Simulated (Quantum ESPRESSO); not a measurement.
# KMgF3 (Pm-3m): zone-centre phonons, part 2 of 5

Aim: the zone-centre modes of KMgF3 (Pm-3m).

Quantum ESPRESSO 7.5; DFT PBEsol, scalar-relativistic, plane waves, GBRV ultrasoft pseudopotentials.

So far. Step 3 (Relaxing the cell and atoms): Little changed from the start: no atom moved by 0.005 Å and no cell edge by 0.1 %. Step 4 (Self-consistent run for the response): The cell stands at 0.058 GPa, close enough for phonons.

### 5. Zone-centre response

At q = 0 one unit cell holds all displacements; symmetry groups them into irreducible representations that are solved one by one. The response to a field gives ε∞ and the Born charges, which polar modes need.

File ph.in:

```
phonons
&INPUTPH
  prefix = 'x'
  outdir = './tmp'
  fildyn = 'g.dyn'
  tr2_ph = 1.0d-18
  epsil  = .true.
/
0.000000000000 0.000000000000 0.000000000000
```

Command:

```console
> OMP_NUM_THREADS=1 mpirun -n 4 ph.x -nk 4 -in ph.in > ph.out
```

The program printed:

```text
[banners, grids, parts of the stress and lines that vanish by symmetry left out]
[banner, memory and clock lines left out]
Program PHONON v.7.5

     ./tmp/x.save/

     IMPORTANT: XC functional enforced from input :
     Exchange-correlation= PBESOL
                           (   1   4  10   8   0   0   0)
     Any further DFT definition will be discarded
     Please, verify this is what you really want

     G-vector sticks info

     Reading collected, re-writing distributed wavefunctions in ./tmp/

     Number and degeneracy of irreps per q-point
       N         xq(1)         xq(2)         xq(3)   N irreps
       1   0.000000000   0.000000000   0.000000000       5
        3   3   3   3   3

     Calculation of q =    0.0000000   0.0000000   0.0000000

     phonons

     bravais-lattice index     =            1
     lattice parameter (alat)  =       7.5390  a.u.
     unit-cell volume          =     428.4940 (a.u.)^3
     number of atoms/cell      =            5
     number of atomic types    =            3
     kinetic-energy cut-off    =      55.0000  Ry
     charge density cut-off    =     440.0000  Ry
     convergence threshold     =      1.0E-18
     beta                      =       0.7000
     number of iterations used =            4
     Exchange-correlation= PBESOL
                           (   1   4  10   8   0   0   0)

     celldm(1)=    7.53902  celldm(2)=    0.00000  celldm(3)=    0.00000
     celldm(4)=    0.00000  celldm(5)=    0.00000  celldm(6)=    0.00000

     crystal axes: (cart. coord. in units of alat)
               a(1) = (  1.0000  0.0000  0.0000 )
               a(2) = (  0.0000  1.0000  0.0000 )
               a(3) = (  0.0000  0.0000  1.0000 )

     reciprocal axes: (cart. coord. in units 2 pi/alat)
               b(1) = (  1.0000  0.0000  0.0000 )
               b(2) = (  0.0000  1.0000  0.0000 )
               b(3) = (  0.0000  0.0000  1.0000 )

     Atoms inside the unit cell:

     Cartesian axes

     site n.  atom      mass           positions (alat units)
        1  K      39.0983   tau(    1) = (    0.50000    0.50000    0.50000  )
        2  Mg     24.3050   tau(    2) = (    0.00000    0.00000    0.00000  )
        3  F      18.9984   tau(    3) = (    0.50000    0.00000    0.00000  )
        4  F      18.9984   tau(    4) = (    0.00000    0.50000    0.00000  )
        5  F      18.9984   tau(    5) = (    0.00000    0.00000    0.50000  )

     Computing dynamical matrix for
                    q = (   0.0000000   0.0000000   0.0000000 )

     49 Sym.Ops. (with q -> -q+G )

     G cutoff =  633.4652  (  66875 G-vectors)     FFT grid: ( 54, 54, 54)
     G cutoff =  316.7326  (  23583 G-vectors)  smooth grid: ( 36, 36, 36)
     number of k points=    35
                       cart. coord. in units 2pi/alat
        k(    1) = (   0.0000000   0.0000000   0.0000000), wk =   0.0039062
        k(    2) = (   0.0000000   0.0000000   0.1250000), wk =   0.0234375
        k(    3) = (   0.0000000   0.0000000   0.2500000), wk =   0.0234375
        [... further k-points left out ...]

     PseudoPot. # 1 for K  read from file:
     ./pseudo/K.upf
     Pseudo is Ultrasoft + core correction, Zval =  9.0

     PseudoPot. # 2 for Mg read from file:
     ./pseudo/Mg.upf
     Pseudo is Ultrasoft, Zval = 10.0

     PseudoPot. # 3 for F  read from file:
     ./pseudo/F.upf
     Pseudo is Ultrasoft, Zval =  7.0

     Mode symmetry, O_h (m-3m)  point group:

     Electric field:
     Dielectric constant
     Born effective charges as d Force / d E

     Atomic displacements:
     There are    5 irreducible representations

     Representation     1      3 modes -  To be done

     Representation     2      3 modes -  To be done

     Representation     3      3 modes -  To be done

     Representation     4      3 modes -  To be done

     Representation     5      3 modes -  To be done

     Alpha used in Ewald sum =   2.8000

     Electric Fields Calculation

      iter #   1   av.it.:   7.6
      thresh= 1.000E-02 alpha_mix =  0.700 |ddv_scf|^2 =  1.174E-08

      [... iterations left out ...]
      iter #   8   av.it.:  15.1
      thresh= 3.421E-10 alpha_mix =  0.700 |ddv_scf|^2 =  4.136E-19

     End of electric fields calculation

          Dielectric constant in cartesian axis

          (       2.113074057       0.000000000       0.000000000 )
          (       0.000000000       2.113074057       0.000000000 )
          (       0.000000000       0.000000000       2.113074057 )

          Effective charges (d Force / dE) in cartesian axis without acoustic sum rule applied (asr)

           atom    1  K     Mean Z*:        1.18892
      Ex  (        1.18892        0.00000        0.00000 )
      Ey  (        0.00000        1.18892        0.00000 )
      Ez  (        0.00000        0.00000        1.18892 )
           atom    2  Mg    Mean Z*:        2.00349
      Ex  (        2.00349        0.00000        0.00000 )
      Ey  (        0.00000        2.00349        0.00000 )
      Ez  (        0.00000        0.00000        2.00349 )
           atom    3  F     Mean Z*:       -1.06219
      Ex  (       -1.27109        0.00000        0.00000 )
      Ey  (        0.00000       -0.95774        0.00000 )
      Ez  (        0.00000        0.00000       -0.95774 )
           atom    4  F     Mean Z*:       -1.06219
      Ex  (       -0.95774        0.00000        0.00000 )
      Ey  (        0.00000       -1.27109        0.00000 )
      Ez  (        0.00000        0.00000       -0.95774 )
           atom    5  F     Mean Z*:       -1.06219
      Ex  (       -0.95774        0.00000        0.00000 )
      Ey  (        0.00000       -0.95774        0.00000 )
      Ez  (        0.00000        0.00000       -1.27109 )

          Effective charges Sum: Mean:        0.00583
              0.00583        0.00000        0.00000
              0.00000        0.00583        0.00000
              0.00000        0.00000        0.00583

          Effective charges (d Force / dE) in cartesian axis with asr applied:
           atom    1  K     Mean Z*:        1.18775
      E*x (        1.18775        0.00000        0.00000 )
      E*y (        0.00000        1.18775        0.00000 )
      E*z (        0.00000        0.00000        1.18775 )
           atom    2  Mg    Mean Z*:        2.00233
      E*x (        2.00233        0.00000        0.00000 )
      E*y (        0.00000        2.00233        0.00000 )
      E*z (        0.00000        0.00000        2.00233 )
           atom    3  F     Mean Z*:       -1.06336
      E*x (       -1.27226        0.00000        0.00000 )
      E*y (        0.00000       -0.95891        0.00000 )
      E*z (        0.00000        0.00000       -0.95891 )
           atom    4  F     Mean Z*:       -1.06336
      E*x (       -0.95891        0.00000        0.00000 )
      E*y (        0.00000       -1.27226        0.00000 )
      E*z (        0.00000        0.00000       -0.95891 )
           atom    5  F     Mean Z*:       -1.06336
      E*x (       -0.95891        0.00000        0.00000 )
      E*y (        0.00000       -0.95891        0.00000 )
      E*z (        0.00000        0.00000       -1.27226 )

     Representation #   1 modes #   1   2   3

     Self-consistent Calculation

      iter #   1   av.it.:   7.9
      thresh= 1.000E-02 alpha_mix =  0.700 |ddv_scf|^2 =  3.661E-07

      [... iterations left out ...]
      iter #   8   av.it.:  16.3
      thresh= 6.954E-10 alpha_mix =  0.700 |ddv_scf|^2 =  3.366E-19

     End of self-consistent calculation

     Convergence has been achieved

     Representation #   2 modes #   4   5   6

     Self-consistent Calculation

      iter #   1   av.it.:   7.7
      thresh= 1.000E-02 alpha_mix =  0.700 |ddv_scf|^2 =  7.039E-07

      [... iterations left out ...]
      iter #   9   av.it.:  15.9
      thresh= 1.576E-10 alpha_mix =  0.700 |ddv_scf|^2 =  4.000E-20

     End of self-consistent calculation

     Convergence has been achieved

     Representation #   3 modes #   7   8   9

     Self-consistent Calculation

      iter #   1   av.it.:   7.0
      thresh= 1.000E-02 alpha_mix =  0.700 |ddv_scf|^2 =  3.331E-07

      [... iterations left out ...]
      iter #   8   av.it.:  15.7
      thresh= 2.259E-10 alpha_mix =  0.700 |ddv_scf|^2 =  6.587E-20

     End of self-consistent calculation

     Convergence has been achieved

     Representation #   4 modes #  10  11  12

     Self-consistent Calculation

      iter #   1   av.it.:   7.8
      thresh= 1.000E-02 alpha_mix =  0.700 |ddv_scf|^2 =  3.680E-07

      [... iterations left out ...]
      iter #   8   av.it.:  15.9
      thresh= 3.219E-10 alpha_mix =  0.700 |ddv_scf|^2 =  3.290E-19

     End of self-consistent calculation

     Convergence has been achieved

     Representation #   5 modes #  13  14  15

     Self-consistent Calculation

      iter #   1   av.it.:   7.7
      thresh= 1.000E-02 alpha_mix =  0.700 |ddv_scf|^2 =  1.930E-07

      [... iterations left out ...]
      iter #   7   av.it.:  16.2
      thresh= 1.177E-10 alpha_mix =  0.700 |ddv_scf|^2 =  4.204E-21

     End of self-consistent calculation

     Convergence has been achieved

     Number of q in the star =    1
     List of q in the star:
          1   0.000000000   0.000000000   0.000000000

          Dielectric constant in cartesian axis

          (       2.113074057       0.000000000       0.000000000 )
          (       0.000000000       2.113074057       0.000000000 )
          (       0.000000000       0.000000000       2.113074057 )

          Effective charges (d Force / dE) in cartesian axis without acoustic sum rule applied (asr)

           atom    1  K     Mean Z*:        1.18892
      Ex  (        1.18892        0.00000        0.00000 )
      Ey  (        0.00000        1.18892        0.00000 )
      Ez  (        0.00000        0.00000        1.18892 )
           atom    2  Mg    Mean Z*:        2.00349
      Ex  (        2.00349        0.00000        0.00000 )
      Ey  (        0.00000        2.00349        0.00000 )
      Ez  (        0.00000        0.00000        2.00349 )
           atom    3  F     Mean Z*:       -1.06219
      Ex  (       -1.27109        0.00000        0.00000 )
      Ey  (        0.00000       -0.95774        0.00000 )
      Ez  (        0.00000        0.00000       -0.95774 )
           atom    4  F     Mean Z*:       -1.06219
      Ex  (       -0.95774        0.00000        0.00000 )
      Ey  (        0.00000       -1.27109        0.00000 )
      Ez  (        0.00000        0.00000       -0.95774 )
           atom    5  F     Mean Z*:       -1.06219
      Ex  (       -0.95774        0.00000        0.00000 )
      Ey  (        0.00000       -0.95774        0.00000 )
      Ez  (        0.00000        0.00000       -1.27109 )

          Effective charges Sum: Mean:        0.00583
              0.00583        0.00000        0.00000
              0.00000        0.00583        0.00000
              0.00000        0.00000        0.00583

          Effective charges (d Force / dE) in cartesian axis with asr applied:
           atom    1  K     Mean Z*:        1.18775
      E*x (        1.18775        0.00000        0.00000 )
      E*y (        0.00000        1.18775        0.00000 )
      E*z (        0.00000        0.00000        1.18775 )
           atom    2  Mg    Mean Z*:        2.00233
      E*x (        2.00233        0.00000        0.00000 )
      E*y (        0.00000        2.00233        0.00000 )
      E*z (        0.00000        0.00000        2.00233 )
           atom    3  F     Mean Z*:       -1.06336
      E*x (       -1.27226        0.00000        0.00000 )
      E*y (        0.00000       -0.95891        0.00000 )
      E*z (        0.00000        0.00000       -0.95891 )
           atom    4  F     Mean Z*:       -1.06336
      E*x (       -0.95891        0.00000        0.00000 )
      E*y (        0.00000       -1.27226        0.00000 )
      E*z (        0.00000        0.00000       -0.95891 )
           atom    5  F     Mean Z*:       -1.06336
      E*x (       -0.95891        0.00000        0.00000 )
      E*y (        0.00000       -0.95891        0.00000 )
      E*z (        0.00000        0.00000       -1.27226 )

     Diagonalizing the dynamical matrix

     q = (    0.000000000   0.000000000   0.000000000 )

 **************************************************************************
     freq (    1) =      -0.502609 [THz] =     -16.765233 [cm-1]
     freq (    2) =      -0.502609 [THz] =     -16.765233 [cm-1]
     freq (    3) =      -0.502609 [THz] =     -16.765233 [cm-1]
     freq (    4) =       4.284245 [THz] =     142.907018 [cm-1]
     freq (    5) =       4.284245 [THz] =     142.907018 [cm-1]
     freq (    6) =       4.284245 [THz] =     142.907018 [cm-1]
     freq (    7) =       5.425359 [THz] =     180.970513 [cm-1]
     freq (    8) =       5.425359 [THz] =     180.970513 [cm-1]
     freq (    9) =       5.425359 [THz] =     180.970513 [cm-1]
     freq (   10) =       8.431087 [THz] =     281.230800 [cm-1]
     freq (   11) =       8.431087 [THz] =     281.230800 [cm-1]
     freq (   12) =       8.431087 [THz] =     281.230800 [cm-1]
     freq (   13) =      13.885140 [THz] =     463.158409 [cm-1]
     freq (   14) =      13.885140 [THz] =     463.158409 [cm-1]
     freq (   15) =      13.885140 [THz] =     463.158409 [cm-1]
 **************************************************************************

     Mode symmetry, O_h (m-3m)  point group:

     freq (   1-   3) =        -16.8  [cm-1]   --> T_1u G_15  G_4- I
     freq (   4-   6) =        142.9  [cm-1]   --> T_1u G_15  G_4- I
     freq (   7-   9) =        181.0  [cm-1]   --> T_2u G_25  G_5-
     freq (  10-  12) =        281.2  [cm-1]   --> T_1u G_15  G_4- I
     freq (  13-  15) =        463.2  [cm-1]   --> T_1u G_15  G_4- I
```

The job ended after 13 min (4 MPI ranks of Arm Neoverse V1, shared host; 52 min of CPU time).

This step gave:

* miss of the charge sum rule: 0.005840 e
* largest acoustic frequency at the zone centre before the sum rule: -16.77 cm⁻¹
* highest optical zone-centre mode (no LO-TO term): 463.2 cm⁻¹
* lowest optical zone-centre mode: 142.9 cm⁻¹
* mean high-frequency dielectric constant: 2.113
* largest Born charge in size (third of the trace): 2.003 e

Born charge (rows field, columns displacement), before the sum rule (e), principal values of the symmetric part by kind of site:

```
atom  atoms with these values    low  middle   high   mean
  K1                        1   1.19    1.19   1.19   1.19
 Mg2                        1   2.00    2.00   2.00   2.00
  F3                        3  -1.27   -0.96  -0.96  -1.06
```

In full for F3:

```
-1.27  0.00  0.00
 0.00 -0.96  0.00
 0.00  0.00 -0.96
```

High-frequency dielectric tensor:

```
2.11 0.00 0.00
0.00 2.11 0.00
0.00 0.00 2.11
```

The acoustic modes at Γ come out as far as 16.8 cm⁻¹ from zero, where they should vanish, a sizeable error of basis and grid or of the response kernel of this functional; the Born charges miss their sum rule by 0.0058 e, which is good.

### 6. Zone-centre analysis

A rigid shift of the crystal must cost nothing, but grids and finite bases break this; the acoustic sum rule is imposed before the matrix is diagonalised again. With Born charges the intensities follow, and the static dielectric tensor.

File dynmat.in:

```
&INPUT
  fildyn = 'g.dyn'
  asr    = 'simple'
  fileig = 'dynmat.eig'
  lperm  = .true.
/
```

Command:

```console
> dynmat.x -in dynmat.in > dynmat.out
```

The program printed:

```text
[banner, memory and clock lines left out]
Program DYNMAT v.7.5

     Reading Dynamical Matrix from file g.dyn
     ...Force constants read
     ...epsilon and Z* read
     A direction for q was not specified:TO-LO splitting will be absent

     Polarizability (A^3 units)
     multiply by 0.729381 for Clausius-Mossotti correction
         5.624220    0.000000    0.000000
         0.000000    5.624220    0.000000
         0.000000    0.000000    5.624220

     IR activities are in (D/A)^2/amu units

# mode   [cm-1]    [THz]      IR
    1     -0.00   -0.0000    0.0000
    2     -0.00   -0.0000    0.0000
    3     -0.00   -0.0000    0.0000
    4    143.23    4.2939    1.8300
    5    143.23    4.2939    1.8300
    6    143.23    4.2939    1.8300
    7    181.04    5.4275    0.0000
    8    181.04    5.4275    0.0000
    9    181.04    5.4275    0.0000
   10    282.09    8.4567    3.0179
   11    282.09    8.4567    3.0179
   12    282.09    8.4567    3.0179
   13    463.81   13.9046    3.9892
   14    463.81   13.9046    3.9892
   15    463.81   13.9046    3.9892

Electronic dielectric permittivity tensor (relative, adimensional)
         2.113074    0.000000    0.000000
         0.000000    2.113074    0.000000
         0.000000    0.000000    2.113074

 ... with zone-center polar mode contributions
         7.006328   -0.000000    0.000000
        -0.000000    7.006328   -0.000000
         0.000000   -0.000000    7.006328

[end of the log left out, with the tail of the file of modes that dynmat.x writes under the same name]
```

Elapsed: 0.46 s, on 1 thread.

Read from the output:

```
highest optical zone-centre mode (no LO-TO term) : 463.8 cm⁻¹
lowest optical zone-centre mode                  : 143.2 cm⁻¹
mean static dielectric constant                  : 7.006
```

Unit eigenvectors of the mass-weighted matrix after the sum rule; no LO-TO term. Modes at Γ, with each element's share of the kinetic energy:

```
mode  frequency (cm⁻¹)  symmetry  K %  Mg %  F %
   1               0.0  acoustic   32    20   47
   2               0.0  acoustic   32    20   47
   3               0.0  acoustic   32    20   47
   4             143.2       T1u   67     5   28
   5             143.2       T1u   67     5   28
   6             143.2       T1u   67     5   28
   7             181.0       T2u    0     0  100
   8             181.0       T2u    0     0  100
   9             181.0       T2u    0     0  100
  10             282.1       T1u    1    44   55
  11             282.1       T1u    1    44   55
  12             282.1       T1u    1    44   55
  13             463.8       T1u    0    31   69
  14             463.8       T1u    0    31   69
  15             463.8       T1u    0    31   69
```

Displacements in mode 4 (143.2 cm⁻¹), the largest set to 1:
```
K1  -0.67  1.00  0.00
Mg2  0.24 -0.35  0.00
F3   0.30 -0.58  0.00
F4   0.39 -0.45  0.00
F5   0.39 -0.58  0.00
```

Displacements in mode 13 (463.8 cm⁻¹), the largest set to 1:
```
K1   0.00  0.00  0.01
Mg2  0.00  0.00 -0.60
F3   0.00  0.00 -0.13
F4   0.00  0.00 -0.13
F5   0.00  0.00  1.00
```

Degenerate modes summed, no LO-TO term. Infrared lines, with heights relative to the strongest:

```
position (cm⁻¹)  lines merged  label  IR intensity, relative
            143             3    T1u                      46
            181             3    T2u                     0.0
            282             3    T1u                      76
            464             3    T1u                     100
```

Static dielectric tensor (ions relaxed, fixed cell):

```
7.01 0.00 0.00
0.00 7.01 0.00
0.00 0.00 7.01
```

The rule also moves an optical mode by 0.9 cm⁻¹.

(Part 2 of 5 ends here.)

[Host names and launcher messages were left out of these logs when they were recorded.]

[Logs are printed without paths, hosts, clocks, repeated set-up lines and the standing remarks that a program may print on its own settings, such as how far it seeks lower states.]

[Hosts, paths, dates, database ids (printed as entryN), source tags and the programs' standing remarks are cut or masked in the printed files.]
